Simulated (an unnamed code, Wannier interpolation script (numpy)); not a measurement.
# 1T RuF2 monolayer: intrinsic spin Hall effect, part 2 of 2

How well does 1T RuF2 monolayer turn a charge current into a spin current?

unnamed code; PBE with U = 1 eV on Ru, plane waves, spinors with spin–orbit coupling; Wannier interpolation.

So far. Step 4 (SCF on spinors): The moments are lost. Step 5 (Topological invariants): All planes carry Chern number 0, so the filled bands give no quantised Hall current.

## Step 7: Interpolation on dense meshes

Level of this step: Wannier interpolation of PBE+U plane-wave DFT on spinors with spin-orbit coupling, norm-conserving fully relativistic potentials; rigid bands, intrinsic parts; majority spin along the axis (Wannier interpolation script (numpy)).

Now the model is summed over the zone. Several meshes show the convergence; the finer ones use the symmetry of the state to skip equivalent points.

A script picks the subspace from the projections, lowers the spread by a short descent, and takes spin and orbital operators from the orthonormalised projections. Pairs of states closer than 0.02 eV are damped in the spin and orbital sums (the key broadening serves the optics alone). Meshes are rounded to multiples of the Wannier mesh, and the results are averaged over the point group, which imposes its zeros and equalities. The tops of the windows are set anew from the energies on the Wannier mesh. The cell holds 15.3 Å along the normal, vacuum included. Logs give S/cm of that cell; tables and results give the sheet's conductance, and components with a current or field along the normal have no meaning. The axis is that of the majority spin, which the programs print as a positive magnetization.

File berry.in:

```
seed = w
model = projections
fermi_energy = -0.69889
temperature = 300
threads = 4
meshes = 60 60 1  125 125 1  185 185 1
reduce_mesh = true
outer_window = -26.44 12.90
frozen_window = -26.44 1.21
subspace_iterations = 15
spread_steps = 150
start = atomic
broadening = 0.1
bands_file = bands.tsv
path = 0 0 0  0.5 -0 0  0.33333333 0.33333333 0  0 0 0
check_window = 2.22
```

Command:

```sh
python berry.py berry.in
```

Numbers of over 12 decimals in the logs are rounded to 6 here.

The log of the run:

```text
Wannier interpolation of Berry-phase quantities

 bands 60, functions 28, k-points 25 (5 5 1), neighbours 8
 states in the outer window: 42 to 50; frozen: 26 to 26
 subspace: Omega_I = 17.8506 A^2 after 15 iterations; least singular value of the projections 4.02e-01; spread descent 150 steps; share on the trial orbitals 0.9941
 total spread 19.7575 A^2
   n      centre (A)                     spread (A^2)
   1    0.0000    0.0000    7.6700     2.1900
   2    0.0000    0.0000    7.6700     2.1900
   3    0.0000    0.0000    7.6700     0.9753
   4    0.0000    0.0000    7.6700     0.9753
   5    0.0000    0.0000    7.6700     0.8476
   6    0.0000    0.0000    7.6700     0.8476
[...]
sums are averaged over 24 operations of the point group (12 with time reversal)

 bands on the path within 2.22 eV of the Fermi level: miss against the run's own, r.m.s. 63.2 meV, largest 645 meV (932 levels)
 model ready after 3 s

 anomalous Hall conductivity at the Fermi level (S/cm)
   mesh            T = 0: yz          zx          xy    |  T: yz          zx          xy       seconds   points summed
   60   60    1          0.0         0.0         0.0  |         0.0         0.0         0.0       1.3      3600
  125  125    1          0.0         0.0         0.0  |         0.0         0.0         0.0       0.6      1625
  185  185    1          0.0         0.0         0.0  |         0.0         0.0         0.0       1.2      3325
 mesh 60 60 1: spin Hall z:xy x:yz y:zx      -1.4      -1.6      -1.6; orbital     -48.2     -45.5     -48.4; Nernst   0.000   0.000   0.000
 mesh 125 125 1: spin Hall z:xy x:yz y:zx      -1.4      -1.6      -1.6; orbital     -48.2     -45.5     -48.4; Nernst   0.000   0.000   0.000
 mesh 185 185 1: spin Hall z:xy x:yz y:zx      -1.4      -1.6      -1.6; orbital     -48.2     -45.5     -48.4; Nernst   0.000   0.000   0.000
 largest part removed by the averaging on the shifted mesh 60 60 1 (noise of model and mesh): ahc 0, shc 0, ohc 0

 at the Fermi level, T = 300 K: states below 22.000, density of states 0.000 /eV a cell
[...]
plasma energies xx yy zz (eV):    0.000    0.000    0.000
[...]
spin Hall conductivity ((hbar/e) S/cm); rows current, columns field
   x         0.0        0.0        0.0
             0.0        0.0       -1.6
             0.0        1.6        0.0
   y         0.0        0.0        1.6
             0.0        0.0        0.0
            -1.6        0.0        0.0
   z         0.0       -1.4        0.0
             1.4        0.0        0.0
             0.0        0.0        0.0
 orbital (atom-centred) Hall conductivity ((hbar/e) S/cm); rows current, columns field
   x        -2.6        0.0        0.0
             0.0        2.6      -45.5
             0.0       48.4        0.0
   y         0.0        2.6       45.5
             2.6        0.0        0.0
           -48.4        0.0        0.0
   z         0.0      -48.2        0.0
            48.2        0.0        0.0
             0.0        0.0        0.0
[...]
done after 6 s
```

Run time: 6.4 s. Hardware: 4 threads of Arm Neoverse V2, shared host; peak memory 0.12 GiB; 15 s of CPU time.

The model misses the run's bands near the Fermi energy by more than 50 meV r.m.s. or 400 meV, so its sums are not taken as properties.

Numbers from this step:

```yaml
least_singular_value_of_the_projections: 0.4024
miss_along_the_path_near_the_fermi_energy_r_m_s: 0.06324 eV
miss_along_the_path_near_the_fermi_energy_largest: 0.6446 eV
```

## Step 8: Another try

This run tests a mistake that is easy to make.

File berry.in:

```
seed = w
model = projections
fermi_energy = 0.30111
temperature = 300
threads = 4
meshes = 60 60 1  125 125 1
reduce_mesh = true
outer_window = -26.44 12.90
frozen_window = -26.44 1.21
subspace_iterations = 15
spread_steps = 150
start = atomic
broadening = 0.1
# the Fermi level is taken as typed
bands_file = bands.tsv
path = 0 0 0  0.5 -0 0  0.33333333 0.33333333 0  0 0 0
check_window = 1.63
```

Command:

```sh
python berry.py berry.in
```

The log of the run:

```text
Wannier interpolation of Berry-phase quantities

 bands 60, functions 28, k-points 25 (5 5 1), neighbours 8
 states in the outer window: 42 to 50; frozen: 26 to 26
 subspace: Omega_I = 17.8506 A^2 after 15 iterations; least singular value of the projections 4.02e-01; spread descent 150 steps; share on the trial orbitals 0.9941
 total spread 19.7575 A^2
   n      centre (A)                     spread (A^2)
   1    0.0000    0.0000    7.6700     2.1900
   2    0.0000    0.0000    7.6700     2.1900
   3    0.0000    0.0000    7.6700     0.9753
   4    0.0000    0.0000    7.6700     0.9753
   5    0.0000    0.0000    7.6700     0.8476
   6    0.0000    0.0000    7.6700     0.8476
[...]
sums are averaged over 24 operations of the point group (12 with time reversal)

 bands on the path within 1.63 eV of the Fermi level: miss against the run's own, r.m.s. 151.7 meV, largest 807 meV (392 levels)
 model ready after 3 s

 anomalous Hall conductivity at the Fermi level (S/cm)
   mesh            T = 0: yz          zx          xy    |  T: yz          zx          xy       seconds   points summed
   60   60    1          0.0         0.0         0.0  |         0.0         0.0         0.0       1.2      3600
  125  125    1          0.0         0.0         0.0  |         0.0         0.0         0.0       0.6      1625
 mesh 60 60 1: spin Hall z:xy x:yz y:zx    -107.2      -2.2      -1.5; orbital     648.5     -59.6    -173.9; Nernst   0.000   0.000   0.000
 mesh 125 125 1: spin Hall z:xy x:yz y:zx    -109.8      -2.2      -1.5; orbital     649.9     -59.6    -173.8; Nernst   0.000   0.000   0.000
 largest part removed by the averaging on the shifted mesh 60 60 1 (noise of model and mesh): ahc 0, shc 1, ohc 8

 at the Fermi level, T = 300 K: states below 23.648, density of states 2.159 /eV a cell
[...]
plasma energies xx yy zz (eV):    1.154    1.154    0.000
[...]
spin Hall conductivity ((hbar/e) S/cm); rows current, columns field
   x        -1.5        0.0        0.0
             0.0        1.5       -2.2
             0.0        1.5        0.0
   y         0.0        1.5        2.2
             1.5        0.0        0.0
            -1.5        0.0        0.0
   z         0.0     -109.8        0.0
           109.8        0.0        0.0
             0.0        0.0        0.0
 orbital (atom-centred) Hall conductivity ((hbar/e) S/cm); rows current, columns field
   x      -304.6        0.0        0.0
             0.0      304.6      -59.6
             0.0      173.8        0.0
   y         0.0      304.6       59.6
           304.6        0.0        0.0
          -173.8        0.0        0.0
   z         0.0      649.9        0.0
          -649.9        0.0        0.0
             0.0        0.0        0.0
[...]
done after 5 s
```

Wall time 5.3 s (4 threads); peak memory 0.12 GiB; 11 s of CPU time.

The run finished. A setting was moved off its sound value on purpose, so it serves as a test and not as the result.

The fault put into the input: a Fermi level taken from another zero of energy (fermi_energy = 0.301).

Side by side:

```csv
quantity,this run,first run,difference
"miss along the path near the Fermi energy, r.m.s. (eV)",0.15174,0.063239,0.0885
"miss along the path near the Fermi energy, largest (eV)",0.80712,0.64458,0.163
spin Hall conductivity ((hbar/e) e²/h),-0.435,-0.006,-0.429
```

One result that differs is the miss along the path near the Fermi energy, r.m.s., 0.152 eV against 0.0632 eV.

Plane-wave energies have no fixed zero, so a Fermi energy from another run or program fills the wrong states. It has to come from the same run, or from counting electrons in the model.

## Step 9: A variant

This run tests a mistake that is easy to make.

File input.yaml:

```yaml
crystal:
  lattice:
    - [3.2541854683, 0.0, 0.0]
    - [-1.6270927341, 2.8182072842, 0.0]
    - [0.0, 0.0, 15.34]
  atoms:
    - { symbol: Ru, position: [0.0, 0.0, 0.5], spin: 2.0, spin_axis: [0.0, 0.0, 1.0] }
    - { symbol: F, position: [0.3333333333, 0.6666666667, 0.5655704626] }
    - { symbol: F, position: [0.6666666667, 0.3333333333, 0.4344295374] }
kpoints:
  mp_grid: { grid: [7, 7, 1] }
scf:
  occupations: { method: fermi_dirac, width: 0.05 }
  n_extra_bands: 8
  max_iter: 120
hamiltonian:
  xc: pbe
  pseudopotentials: { kind: nc_fr }
  hubbard: { sites: [{ species: Ru, l: d, u_eff: 1.0 }] }
magnetization:
  noncollinear: true
  spin_orbit: true
basis:
  ecutwfc: 910.0
checkpoint:
  read: ck
  post_process_only: true
output:
  wannier:
    kmesh: [5, 5, 1]
    projections:
      - { species: Ru, l: s, shell: 5 }
      - { species: Ru, l: d, shell: 4 }
      - { species: F, l: s, shell: 2 }
      - { species: F, l: p, shell: 2 }
    seedname: w
    disentanglement: { window: [-26.44, -0.2], conv_tol: 1.0e-07, mix: 0.5 }
    minimise: true
    conv_tol: 1.0e-05
    max_iter: 1500
    write_tb: true
```

Command:

```sh
dft run input.yaml --threads 4 --pin off --max-ram 10240MiB --backend cpu --events-out ev --progress --plain --runs-dir out
```

The log of the run:

```text
Warning: basis.ecutwfc = 910 eV is below the records' recommended 1142.878222 eV, and the density's cutoff is lower with it unless basis.ecutrho_ratio is high enough to keep the records' density cutoff: compare with a run at a higher cutoff
scf.n_extra_bands = 8 over 30 filled bands (N_el = 30.0): the run solves 38 bands
Engine: dft, aarch64-unknown-linux-gnu
Pseudopotentials: kind: nc_fr
Pseudopotential: Ru, nc_fr, valence charge 16, recommended cutoff 1142.878222 eV (normal), Ru.nc_fr.paw (PseudoDojo's, or run here from an input of PseudoDojo's: the run reads no file of this project's for it)
Pseudopotential: F, nc_fr, valence charge 7, recommended cutoff 1142.878222 eV (normal), F.nc_fr.paw (PseudoDojo's, or run here from an input of PseudoDojo's: the run reads no file of this project's for it)
Functional definition: PBE
  parameter kappa = 0.804
  parameter beta = 0.066725
  exchange = pbe_x(kappa = kappa, mu = beta*pi^2/3)
  correlation = pbe_c(beta = beta)
davidson cushion auto → off  (block headroom 8 ≥ Hubbard manifold empty extent 3; pin scf.eigensolver.cushion to override)
Crystal: 3 atoms, lattice volume = 140.683 Å³
Basis set: ecut = 910 eV, 8691 PW (Γ)
Bands: 38, of which v1, the nominal top of the filled ones, is band 30 counted from 1 (29 counted from 0)
Symmetry: 6 space group operations + 6 with time reversal
Magnetic group: BNS 164.89 (UNI 1319), of the structure as read, at distance tolerance 5.2e-5 Å
k-points: 8 of 49 (time reversal used)
Projection manifold: j_resolved (fully-relativistic pseudo-atomic orbitals)
Non-local potential: Ru, projectors of the file, l = 0: 2, l = 1: 4, l = 2: 4
Non-local potential: F, projectors of the file, l = 0: 2, l = 1: 4, l = 2: 2
Initial density: read from a saved state, or passed on in memory by an earlier SCF of this step, an earlier step, the calling program or the single point that the run made first
Stability of the state it starts from, as read at its close in the noncollinear treatment: not read negative (Ritz values of 1 − χ₀K, real part plus size of imaginary part, from 0.092 to 0.15, by its mixing steps under the symmetry group of the SCF that read it)
Starting moments: Σ|m| = 2 μB on 1 of 3 sites; this step starts from the density that it was given
Initial wavefunctions: pseudopotential atomic-orbital guess
Functional: x = pbe(κ = 0.804, μ = 0.219515), c = pbe(β = 0.066725)
NSCF: frozen V_eff on 8 k-points
SCF 1: post-processed at a frozen density
NSCF: frozen V_eff on 6 k-points
WARN: eigensolver did not converge in 6 slots of this pass, the one above among them; of largest residual over every band (k=2): 2 band(s) unlocked (lowest unlocked band 36, counted from 0; max residual 3.64e-3 eV among the unlocked bands, 3.64e-3 eV over every band); of lowest unlocked band (k=5): band 34
the Wannier pass solved 6 of the 25 points of its mesh, and has the states at the others by symmetry: states obtained by the crystal's operations at points that were solved too leave a residual of 4.53e-13 eV (read by the count's bands and the next), within 1.11e-5 eV
post-processed at a frozen density (a non-self-consistent diagonalisation pass)
Frozen density: held to its close (this run's Kohn–Sham map moves it by 0.992 times the closing residual that it is held to, a close tighter than 2.5e-8 e/Å³ being held as that figure; up to 4 times is held)
Magnetization: |M| = 0.0000 μB,  M = (-0.0000, +0.0000, +0.0000) μB
Absolute magnetization: 0.0000 μB (∫|m|)
  site 0: m = (-0.0000, +0.0000, +0.0000) μB, |m| = 0.0000 μB  (R = 0.88 Å)
  site 1: m = (-0.0000, +0.0000, +0.0000) μB, |m| = 0.0000 μB  (R = 0.88 Å)
  site 2: m = (+0.0000, -0.0000, +0.0000) μB, |m| = 0.0000 μB  (R = 0.88 Å)
Free energy (F): -4089.555110 eV
Harris-Foulkes:  -4089.555110 eV  (|F-HF|=1.05e-11)
Internal energy: -4089.555110 eV  (E = F + TS)
E sigma→0 (E₀):  -4089.555110 eV
Entropy (-TS):   -0.000000 eV (-0.000 meV/atom)
Fermi energy:    -0.729737 eV
--- Per-component energies (eV) ---
  E_band       = -618.242291
  E_kinetic    = 1773.073031
  E_local      = -18305.743019  (includes V_loc(G=0)·N_el)
  E_nonlocal   = 68.883319
  E_hartree    = 8282.317918
  E_xc         = -764.178539
  E_vxc        = -716.394415  (∫ρ·V_xc dr)
  E_hubbard    = 0.342894  (on-site DFT+U / exact-exchange correction)
  E_vhub       = -2.697184  (the Hubbard potential's part of the band-sum identity)
  E_ewald      = 4855.749287
  E_smearing   = -0.000000  (= −TS)
  E_closure    = 0.000000  (closes the sum)
  Σ components = -4089.555110   (vs F -4089.555110, Δ=0.00e0)
--- Hubbard shell moments (per corrected site; Tr N, ν in electrons; μ in μ_B) ---
  shell 0: Tr N=6.7659  μ_S=(-0.0000, -0.0000, +0.0000)  μ_L=(+0.0000, +0.0000, +0.0000)  μ=(+0.0000, +0.0000, +0.0000)  ν=0.1832 along (-0.000, +0.000, +1.000)
--- Band table (eV; the first three rows and the last of 8) ---
  k-point 0: bands = [... 26 lower, -2.4526, -2.4526, -1.4184, -1.4184, 0.7545, 0.7545, 0.8235, 0.8235, ... 4 higher]
  k-point 1: bands = [... 26 lower, -2.2829, -2.2829, -1.4826, -1.4826, 0.4721, 0.4721, 0.7817, 0.7817, ... 4 higher]
  k-point 2: bands = [... 26 lower, -1.9680, -1.9680, -1.6494, -1.6494, 0.0939, 0.0939, 0.7877, 0.7877, ... 4 higher]
  k-point 7: bands = [... 26 lower, -2.0139, -2.0139, -1.7803, -1.7803, 0.2535, 0.2535, 0.4525, 0.4525, ... 4 higher]
Error: output.wannier: at mesh point 0 (counted from 0) output.wannier.disentanglement.window holds 22 states for 28 functions, beside 0 of inner shells that are left out. Raise the window's top, and output.wannier.disentanglement.top_band where it is typed. No Wannier file is written
```

Elapsed: 13 s, on 4 threads; peak memory 1.1 GiB.

The run ended with an error.

The program's message: “Error: output.wannier: at mesh point 0 (counted from 0) output.wannier.disentanglement.window holds 22 states for 28 functions, beside 0 of inner shells that are left out. Raise the window's top, and …”

The fault put into the input: outer window too narrow.

The subspace is picked from the outer window, which must hold at least as many states as functions at every k-point. Its top has to go up.

## Step 10: Outcome

- Hall conductivities: none obtained

No Hall value is taken from this chain: the model missed its limits, as told above.

[Logs and program files are shortened in this print: banners, set-up blocks, solver, clock and traceback lines can be left out without a mark of their own.]

[Logs are printed without paths, hosts, clocks, repeated set-up lines and the standing remarks that a program may print on its own settings, such as how far it seeks lower states.]

[Hosts, paths, dates, database ids (printed as entryN), source tags and the programs' standing remarks are cut or masked in the printed files.]

[Where a cell is said to come from a database of computed structures, the database is the Materials Project.]

[Lattice constants of own cells that a recipe calls measured were typed without a cited source.]
